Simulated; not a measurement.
# Stack of 1T-VSSe under Ta2CS2 MXene, shifted by two thirds of the diagonal in a perpendicular field

Aim: how the stack of 1T-VSSe under Ta2CS2 MXene, shifted by two thirds of the diagonal screens a field along its normal, and what the field does to its bands. A positive field points along +c.

Calculated with an electronic-structure code; plane-wave DFT, PBEsol-D3(BJ), built-in PAW, in the first sound run; inputs show where later runs differ.

**1. Set-up**

The cell holds 8 atoms: 1 Se, 1 V, 3 S, 2 Ta and 1 C. Its edges and angles: a = 3.238 Å, b = 3.238 Å, c = 55.982 Å, α = 90.0°, β = 90.0°, γ = 120.0°. Regions: layer 1: 1T-VSSe, 3 atoms (1 Se, 1 V and 1 S); layer 2: Ta2CS2 MXene, 5 atoms (2 S, 2 Ta and 1 C). Vacuum lies along c.

**2. Relaxing the slab**

The starting cell is a guess, so the in-plane lattice and the atoms are relaxed first, with the slab cut off from its images along the normal.

input.yaml

```yaml
crystal:
  lattice:
    - [3.23804, 0.0, 0.0]
    - [-1.61902, 2.8042248985, 0.0]
    - [0.0, 0.0, 55.9824908665]
  atoms:
    - { symbol: Se, position: [0.6666666667, 0.3333333333, 0.3885143312] }
    - { symbol: V, position: [0.0, 0.0, 0.4205856425], spin: 1.0 }
    - { symbol: S, position: [0.3333333333, 0.6666666667, 0.4486419307] }
    - { symbol: S, position: [0.0, 0.0, 0.5022301144] }
    - { symbol: Ta, position: [0.3333333333, 0.6666666667, 0.5341199748] }
    - { symbol: C, position: [0.6666666667, 0.3333333333, 0.5568578916] }
    - { symbol: Ta, position: [0.0, 0.0, 0.5795958084] }
    - { symbol: S, position: [0.3333333333, 0.6666666667, 0.6114856688] }
  periodic: [true, true, false]
magnetization:
  spin_polarized: true
kpoints:
  mp_grid: { grid: [12, 12, 1] }
hamiltonian:
  xc: pbesol
  dispersion: d3bj
scf:
  occupations: { method: fermi_dirac, width: 0.05 }
  convergence: { dr2_threshold: 1.0e-09 }
relax:
  f_tol: 0.004
  max_steps: 90
  cell: {}
output:
  write_potential: true
  write_density: true
  volumetric_format: npy
```

Started as:

```console
$ dft run input.yaml --threads 4 --pin off --max-ram 12288MiB --backend cpu --events-out ev --progress --plain --runs-dir out
```

Numbers of over 12 decimals in the logs are rounded to 6 here.

The log of the run:

```text
Warning: relax.cell: scf.convergence.dr2_threshold = 1e-9 eV is looser than the 1.58270923163e-10 eV advised for a relaxation that steers and ends on the stress (1e-10 eV for each atom of the cell: 8, times the square of relax.cell.stress_2d_tol = 0.05 N/m over 22.5 Å (the atoms' height at the walk's start and 5 Å past either face), 2.224e-2 GPa, over a crystal's default 0.05). What an SCF threshold leaves in a stress goes as its square root, and in the free energy as the threshold itself, and one threshold admits the most on a small cell: [figures from the program's tests cut] Set scf.convergence.dr2_threshold to 1.58270923163e-10 eV or tighter. [rest of the remark cut]
Engine: dft, x86_64-unknown-linux-gnu
Pseudopotentials: kind: paw
Pseudopotential: Se, paw, valence charge 16, recommended cutoff 420 eV (normal), Se.paw
Pseudopotential: V, paw, valence charge 13, recommended cutoff 420 eV (normal), V.paw
Pseudopotential: S, paw, valence charge 6, recommended cutoff 420 eV (normal), S.paw
Pseudopotential: Ta, paw, valence charge 13, recommended cutoff 420 eV (normal), Ta.paw
Pseudopotential: C, paw, valence charge 4, recommended cutoff 420 eV (normal), C.paw
Functional definition: PBEsol
  exchange = pbesol_x
  correlation = pbesol_c
Crystal: 8 atoms, lattice volume = 508.332 Å³
Basis set: ecut = 420 eV, 10111 PW (Γ), exchange–correlation on 48×48×750 points (8 copies of the dense FFT grid, shifted against one another)
Bands: 47, of which v1, the nominal top of the filled ones, is band 39 counted from 1 (38 counted from 0)
Symmetry: 6 space group operations
Space group: P3m1 (ITA 156), of the structure as read, at distance tolerance 8.0e-5 Å
Magnetic group: BNS 156.49 (UNI 1279), of the structure as read, at distance tolerance 8.0e-5 Å
k-points: 19 of 144 (time reversal used)
Non-local potential: Se, projectors of the file, l = 0: 2, l = 1: 2, l = 2: 3, l = 3: 1
Non-local potential: V, projectors of the file, l = 0: 3, l = 1: 2, l = 2: 3, l = 3: 1
Non-local potential: S, projectors of the file, l = 0: 2, l = 1: 2, l = 2: 2
Non-local potential: Ta, projectors of the file, l = 0: 3, l = 1: 2, l = 2: 2, l = 3: 1
Non-local potential: C, projectors of the file, l = 0: 2, l = 1: 2, l = 2: 1
PAW form: soft (Blöchl's): semilocal exchange-correlation on the pseudo side does not see the compensation charge
PAW frozen core: Se, regenerated for the run's functional, and the local potential with it (the file was generated under x = pbe(κ = 0.804, μ = 0.219515), c = pbe(β = 0.066725))
PAW frozen core: V, regenerated for the run's functional, and the local potential with it (the file was generated under x = pbe(κ = 0.804, μ = 0.219515), c = pbe(β = 0.066725))
PAW frozen core: S, regenerated for the run's functional, and the local potential with it (the file was generated under x = pbe(κ = 0.804, μ = 0.219515), c = pbe(β = 0.066725))
PAW frozen core: Ta, regenerated for the run's functional, and the local potential with it (the file was generated under x = pbe(κ = 0.804, μ = 0.219515), c = pbe(β = 0.066725))
PAW frozen core: C, regenerated for the run's functional, and the local potential with it (the file was generated under x = pbe(κ = 0.804, μ = 0.219515), c = pbe(β = 0.066725))
PAW one-centre angular grid: Se, 590 points (default); XC on 64 Gauss nodes
PAW one-centre angular grid: V, 590 points (default); XC on 64 Gauss nodes
PAW one-centre angular grid: S, 110 points (default); XC on 64 Gauss nodes
PAW one-centre angular grid: Ta, 590 points (default); XC on 64 Gauss nodes
PAW one-centre angular grid: C, 110 points (default); XC on 64 Gauss nodes
Starting moments: Σ|m| = 1 μB on 1 of 8 sites
Initial wavefunctions: pseudopotential atomic-orbital guess
Functional: x = pbesol(κ = 0.804, μ = 0.123457), c = pbesol(β = 0.046)
SCF iter   1: F=—  HF=-30836.220918 eV  |F-HF|=—  |Δ(HF+E_count)|=         —  Δρ=2.03e-2 (↑2.03e-2 ↓1.85e-2)  dr2=1.55e1  dr2_m=4.32e-2  M=0.710 μB ∫|m|=0.930 μB  β_m=0.30  ethr=3.10e-3  ⟨swp⟩=13.9  Hψ=11299  notcnv=0  defer=1
Mixer restart at iter 1: flushing history
preconditioner: auto → LDOS  [metal: Δε(μ)=0.042 eV  Ē_g=7.732 eV  σ=0.050 eV  W_gap=0.20  n_scr=34 (ndim 8)  ℏωp=10.8 eV  f_vac=0.708  D(μ)=2.95/eV (n_scr^D=18)]
spin=Collinear: LDOS preconditioning applied to the charge; magnetization (m = ρ↑ − ρ↓) channel mixes plain (no charge-response kernel on spin).
SCF iter   2: F=—  HF=-30833.572005 eV  |F-HF|=—  |Δ(HF+E_count)|=    2.65e0  Δρ=1.03e-2 (↑1.03e-2 ↓9.01e-3)  dr2=4.36e0  dr2_m=1.72e-2  M=0.724 μB ∫|m|=0.945 μB  β_m=0.42  ethr=3.10e-3  ⟨swp⟩=4.1  Hψ=3945  notcnv=0  defer=46
SCF iter   3: F=—  HF=-30832.939351 eV  |F-HF|=—  |Δ(HF+E_count)|=   6.33e-1  Δρ=3.18e-3 (↑3.18e-3 ↓3.05e-3)  dr2=2.77e-1  dr2_m=2.60e-3  M=0.713 μB ∫|m|=0.948 μB  β_m=0.60  ethr=3.10e-3  ⟨swp⟩=3.8  Hψ=3820  notcnv=0  defer=43
SCF iter   4: F=—  HF=-30832.956187 eV  |F-HF|=—  |Δ(HF+E_count)|=         —  Δρ=1.65e-3 (↑1.65e-3 ↓1.02e-3)  dr2=1.80e-2  dr2_m=6.04e-3  M=0.637 μB ∫|m|=0.850 μB  β_m=0.60  ethr=3.59e-4  ⟨swp⟩=3.2  Hψ=3711  notcnv=0  defer=45
SCF iter   5: F=—  HF=-30832.953559 eV  |F-HF|=—  |Δ(HF+E_count)|=   2.63e-3  Δρ=5.58e-4 (↑4.68e-4 ↓5.58e-4)  dr2=5.57e-4  dr2_m=1.11e-3  M=0.631 μB ∫|m|=0.839 μB  β_m=0.80  ethr=2.34e-5  ⟨swp⟩=3.2  Hψ=3826  notcnv=0  defer=45
SCF iter   6: F=—  HF=-30832.953883 eV  |F-HF|=—  |Δ(HF+E_count)|=   3.24e-4  Δρ=3.08e-4 (↑3.08e-4 ↓1.91e-4)  dr2=7.56e-4  dr2_m=2.46e-4  M=0.618 μB ∫|m|=0.815 μB  β_m=0.73  ethr=7.23e-7  ⟨swp⟩=3.7  Hψ=4373  notcnv=0  defer=45
SCF iter   7: F=—  HF=-30832.953763 eV  |F-HF|=—  |Δ(HF+E_count)|=   1.21e-4  Δρ=1.08e-4 (↑1.08e-4 ↓9.54e-5)  dr2=4.85e-5  dr2_m=4.55e-5  M=0.614 μB ∫|m|=0.807 μB  β_m=0.83  ethr=7.23e-7  ⟨swp⟩=2.6  Hψ=2862  notcnv=0  defer=45
SCF iter   8: F=—  HF=-30832.953769 eV  |F-HF|=—  |Δ(HF+E_count)|=   6.67e-6  Δρ=1.93e-5 (↑1.46e-5 ↓1.93e-5)  dr2=7.11e-6  dr2_m=6.66e-7  M=0.610 μB ∫|m|=0.798 μB  β_m=0.81  ethr=6.30e-8  ⟨swp⟩=3.3  Hψ=4146  notcnv=0  defer=45
SCF iter   9: F=—  HF=-30832.953770 eV  |F-HF|=—  |Δ(HF+E_count)|=   1.08e-6  Δρ=1.68e-5 (↑1.68e-5 ↓7.51e-6)  dr2=2.36e-6  dr2_m=5.38e-7  M=0.609 μB ∫|m|=0.797 μB  β_m=0.85  ethr=9.23e-9  ⟨swp⟩=3.3  Hψ=3764  notcnv=0  defer=45
SCF iter  10: F=—  HF=-30832.953771 eV  |F-HF|=—  |Δ(HF+E_count)|=   7.91e-7  Δρ=4.60e-6 (↑2.40e-6 ↓4.60e-6)  dr2=2.09e-7  dr2_m=3.73e-8  M=0.609 μB ∫|m|=0.796 μB  β_m=0.83  ethr=3.06e-9  ⟨swp⟩=3.2  Hψ=3487  notcnv=0  defer=45
[...]
relax step   8: F+E_penalty+E_count = -30834.12116183 eV  Δ(F+E_penalty+E_count) = -4.457e-4 eV  max|allowed force component| = 1.041e-3 eV/Å  Δτ_max = 0.0049 Å  P = +0.003 N/m  Ω = 496.376 Å³  energy of the carried Pulay correction = +1.268e-3 eV  fix = [c, alpha, beta]  reactions: c +0.000 N/m  (8 SCF iters, accepted)
Initial wavefunctions: pseudopotential atomic-orbital guess (no wavefunctions were taken with the density)
iter 1 solved again at ethr=1.72e-7 eV; its pass at ethr=3.10e-3 eV (dr2=1.32e-4 eV) is discarded
SCF iter   1: F=—  HF=-30834.120210 eV  |F-HF|=—  |Δ(HF+E_count)|=         —  Δρ=1.13e-5 (↑1.13e-5 ↓1.13e-5)  dr2=4.70e-7  dr2_m=9.92e-11  M=0.000 μB ∫|m|=0.000 μB  β_m=0.65  ethr=1.72e-7  ⟨swp⟩=6.2  Hψ=20986  notcnv=0
preconditioner: auto → LDOS  [metal: Δε(μ)=0.033 eV  Ē_g=7.725 eV  σ=0.050 eV  W_gap=0.16  n_scr=30 (ndim 8)  ℏωp=10.9 eV  f_vac=0.731  D(μ)=3.64/eV (n_scr^D=20)]
spin=Collinear: LDOS preconditioning applied to the charge; magnetization (m = ρ↑ − ρ↓) channel mixes plain (no charge-response kernel on spin).
SCF iter   2: F=—  HF=-30834.119958 eV  |F-HF|=—  |Δ(HF+E_count)|=   2.52e-4  Δρ=4.02e-6 (↑4.02e-6 ↓3.97e-6)  dr2=1.70e-7  dr2_m=6.46e-11  M=0.000 μB ∫|m|=0.000 μB  β_m=0.55  ethr=6.10e-10  ⟨swp⟩=4.5  Hψ=5363  notcnv=0
SCF iter   3: F=—  HF=-30834.119958 eV  |F-HF|=—  |Δ(HF+E_count)|=   4.79e-8  Δρ=1.88e-6 (↑1.88e-6 ↓1.84e-6)  dr2=1.85e-8  dr2_m=4.57e-11  M=0.000 μB ∫|m|=0.000 μB  β_m=0.73  ethr=2.20e-10  ⟨swp⟩=2.2  Hψ=2235  notcnv=0
SCF iter   4: F=—  HF=-30834.119958 eV  |F-HF|=—  |Δ(HF+E_count)|=   3.55e-8  Δρ=2.94e-7 (↑2.73e-7 ↓2.94e-7)  dr2=4.49e-9  dr2_m=2.84e-11  M=0.000 μB ∫|m|=0.000 μB  β_m=0.68  ethr=2.40e-11  ⟨swp⟩=3.9  Hψ=4310  notcnv=0
SCF iter   5: F=—  HF=-30834.119958 eV  |F-HF|=—  |Δ(HF+E_count)|=   6.51e-9  Δρ=8.84e-8 (↑8.84e-8 ↓6.14e-8)  dr2=1.14e-9  dr2_m=4.81e-12  M=0.000 μB ∫|m|=0.000 μB  β_m=0.78  ethr=5.83e-12  ⟨swp⟩=2.6  Hψ=2820  notcnv=0
SCF iter   6: F=-30834.119958 eV  HF=-30834.119958 eV  |F-HF|=1.06e-9  |Δ(HF+E_count)|=   3.26e-9  Δρ=5.09e-8 (↑5.09e-8 ↓1.83e-8)  dr2=5.41e-11  dr2_m=2.16e-12  M=0.000 μB ∫|m|=0.000 μB  ethr=1.30e-12  ⟨swp⟩=15.6  Hψ=14054  notcnv=0
the starting moments were not kept: the SCF closed with an absolute magnetisation of 1.3e-5 μB, where they sum to 1 μB in size (1 site). That is at most 0.1 of that sum. Measured as dr2_m measures the in/out step, that magnetisation stands 7.8e-11 eV from none, at or under the dr2_threshold of 1.0e-9 eV: it is no larger than a step whose dr2_m would equal this threshold.
SCF 9 converged in 6 iterations: F = -30834.119958 eV  dr2 = 5.41e-11
relax step   9: F+E_penalty+E_count = -30834.11995778 eV  Δ(F+E_penalty+E_count) = +1.204e-3 eV  max|allowed force component| = 9.849e-4 eV/Å  Δτ_max = 0.0000 Å  P = -0.008 N/m  Ω = 496.376 Å³  fix = [c, alpha, beta]  reactions: c -0.000 N/m  stress off target by 7.78e-3 N/m on what of the cell is left free  SCF on the basis re-selected at this cell (its energy is not comparable with the rows above)  (6 SCF iters)
basis re-selected at this cell: Δ(F+E_penalty+E_count) = +1.204e-3 eV, ΔP = -0.010 N/m vs the last step (what re-selecting the basis moved, of the pressure what is left beyond the Pulay correction that the steps carried, after the strain that the cell walked since its last selection, with what the two solves' SCF thresholds leave and, on support functions, any second-order correction that the steps lacked; it is no m [...]
WARN: The output density's exchange-correlation potential varies sharply where the density is thin. Do not read a vacuum level from v_tot or v_xc, or from such a field of the output density. On a cell that repeats whose density bears no net charge and no dipole along the vacuum's axis use v_es (v_loc + v_h of the components); under efield.dipole_correction with no amplitude use v_es + v_field, which holds any externa [...]
SCF converged after 6 iterations
Magnetization: 0.0000 μB (38.5000 up, 38.5000 down)
Absolute magnetization: 0.0000 μB (∫|ρ↑−ρ↓|, with the PAW one-centre terms)
Spin contamination: 0.0000 ħ² per cell (⟨S²⟩ above its minimum at these occupations)
Per-site moments (μB) at R_I (Å): [(-1.013656689224054e-6, 1.015171), (8.435743838886254e-6, 0.954223), (-3.4599249585590836e-7, 0.954223), (2.5245216022283427e-8, 1.016349), (3.3737908982591555e-8, 0.906383), (-5.631983027744112e-10, 0.905331), (3.738409411609512e-8, 0.905331), (7.260769311377289e-9, 1.017467)]
Free energy (F): -30834.119958 eV
Harris-Foulkes:  -30834.119958 eV  (|F-HF|=1.06e-9)
Internal energy: -30834.090001 eV  (E = F + TS)
E sigma→0 (E₀):  -30834.104979 eV
Entropy (-TS):   -0.029957 eV (-3.745 meV/atom)
Fermi energy:    -5.153178 eV
--- Per-component energies (eV) ---
  E_band       = -2174.260229
  E_kinetic    = 1604.917633
  E_local      = -573786.777598  (includes V_loc(G=0)·N_el)
  E_nonlocal   = -489.305387
  E_hartree    = 285864.053569
  E_xc         = -1008.103639
  E_vxc        = -998.816980  (∫ρ·V_xc dr)
  E_paw        = -21347.554536  (= ΣΔE_a)
  E_vpaw       = -232.385280  (= ΣTr[D̂ρ^β])
  E_aug_tail   = -0.000069  (compensation charges beyond the density's cutoff)
  E_ewald      = 278329.681875
  E_disp       = -2.794220  (pairwise vdW)
  E_core_change = 1.792371  (= ΣΔE_core)
  E_smearing   = -0.029957  (= −TS)
  E_closure    = 0.000000  (closes the sum)
  Σ components = -30834.119958   (vs F -30834.119958, Δ=0.00e0)
--- Forces (eV/Å), atoms counted from 1 ---
  atom   1  Se     0.00000000     0.00000000    -0.00020620
  atom   2  V      0.00000000    -0.00000000    -0.00021024
  atom   3  S     -0.00000000    -0.00000000    -0.00046136
  atom   4  S      0.00000000     0.00000000     0.00098477
  atom   5  Ta     0.00000000    -0.00000000    -0.00078506
  atom   6  C      0.00000000     0.00000000     0.00031561
  atom   7  Ta     0.00000000     0.00000000     0.00025026
  atom   8  S     -0.00000000     0.00000000     0.00011089
  max |Σ_I F_I| component: 1.34e-6 eV/Å
--- 2D stress c σ (N/m, compression-positive) ---
       -0.007784      -0.000000      -0.000000
       -0.000000      -0.007784      -0.000000
       -0.000000      -0.000000      -0.000000
  P = ½ c Tr σ = -0.0078 N/m
--- Band table (eV; the first three rows and the last of 38) ---
  k-point 0 ↑: bands = [... 35 lower, -5.4692, -5.2746, -5.2746, -5.2261, -5.2261, -4.5942, -4.2449, -4.2449, ... 4 higher]
  k-point 1 ↑: bands = [... 35 lower, -5.7313, -5.6955, -5.5012, -5.0621, -4.8602, -4.6402, -4.0596, -4.0377, ... 4 higher]
  k-point 2 ↑: bands = [... 35 lower, -6.5874, -6.2256, -5.8978, -5.2122, -4.5464, -4.3823, -3.9397, -3.8602, ... 4 higher]
  k-point 18 ↓: bands = [... 35 lower, -8.0552, -7.9083, -4.3830, -4.2454, -4.2396, -4.1440, -4.1285, -4.1041, ... 4 higher]
  the weakly bound empty levels are not read free of the cell's end (no_gap_told)
--- Relaxed structure (8 steps of the walk, 8 accepted, 1 SCFs on fresh bases) ---
  F+E_penalty+E_count = -30834.11995778 eV   max|allowed force component| = 9.849e-4 eV/Å   (the final SCF, on the basis selected at the relaxed cell)
  cell:  # Å, volume = 496.3758 Å³
    - [3.199734, 0, 0]
    - [-1.599867, 2.771051, 0]
    - [0, 0, 55.9824908665]
  atoms:
    - { symbol: Se, position: [0.666667, 0.333333, 0.399688] }
    - { symbol: V, position: [-7.16675664741787e-17, 1.7347234759768086e-17, 0.428733] }
    - { symbol: S, position: [0.333333, 0.666667, 0.453603] }
    - { symbol: S, position: [-9.400861129270415e-17, 1.7347234759768043e-17, 0.501648] }
    - { symbol: Ta, position: [0.333333, 0.666667, 0.530770] }
    - { symbol: C, position: [0.666667, 0.333333, 0.552021] }
    - { symbol: Ta, position: [-1.0892007342193355e-16, 1.7347234759768077e-17, 0.573187] }
    - { symbol: S, position: [0.333333, 0.666667, 0.602382] }
```

It took 4.3 min on 4 threads of Intel Xeon Platinum 8375C at 2.90GHz (Ice Lake), shared host; peak memory 1.5 GiB.

Step by step:

```tsv
step	energy less that of the first step (eV)	largest force component (eV/Å)	volume (Å³)
1	0.0000	2.2614	508.33
2	-0.9836	0.7052	498.30
3	-1.0943	0.2634	495.60
4	-1.1543	0.0705	494.88
5	-1.1579	0.1505	496.14
6	-1.1667	0.0365	496.71
7	-1.1669	0.1210	496.54
8	-1.1674	0.0010	496.38
9*	-1.1662	0.0010	496.38
```

Relaxation steps marked * repeat the geometry before them on a plane-wave basis chosen anew for their cell, so energy and pressure can jump there.

Forces are held to the 6 operations that the run works with; a distortion that breaks them can't arise in this run.

```tsv
cell as run	before	after	change
a (Å)	3.238	3.200	-1.2 %
b (Å)	3.238	3.200	-1.2 %
```

The atoms that moved most (Å, along periodic axes as changes of fractional coordinates times the final cell, across vacuum about the mean position):

```tsv
atom	dx	dy	dz	length
Se1	0.000	0.000	0.626	0.626
S8	0.000	0.000	-0.510	0.510
V2	0.000	0.000	0.456	0.456
Ta7	0.000	0.000	-0.359	0.359
S3	0.000	0.000	0.278	0.278
C6	0.000	0.000	-0.271	0.271
Ta5	0.000	0.000	-0.188	0.188
S4	0.000	0.000	-0.033	0.033
```

This step gave:

* energy at zero smearing: -30834.1050 eV

The lattice constant a goes from 3.238 to 3.200 Å.

[end of part 1 of 3]

[Logs are printed without paths, hosts, clocks, repeated set-up lines and the standing remarks that a program may print on its own settings, such as how far it seeks lower states.]

[Hosts, paths, dates, database ids (printed as entryN), source tags and the programs' standing remarks are cut or masked in the printed files.]

[Maps of the electrostatic potential energy from the program leave out the sawtooth potential of an applied field or a dipole correction, so their vacuum need not be flat; planar profiles and work functions include it.]
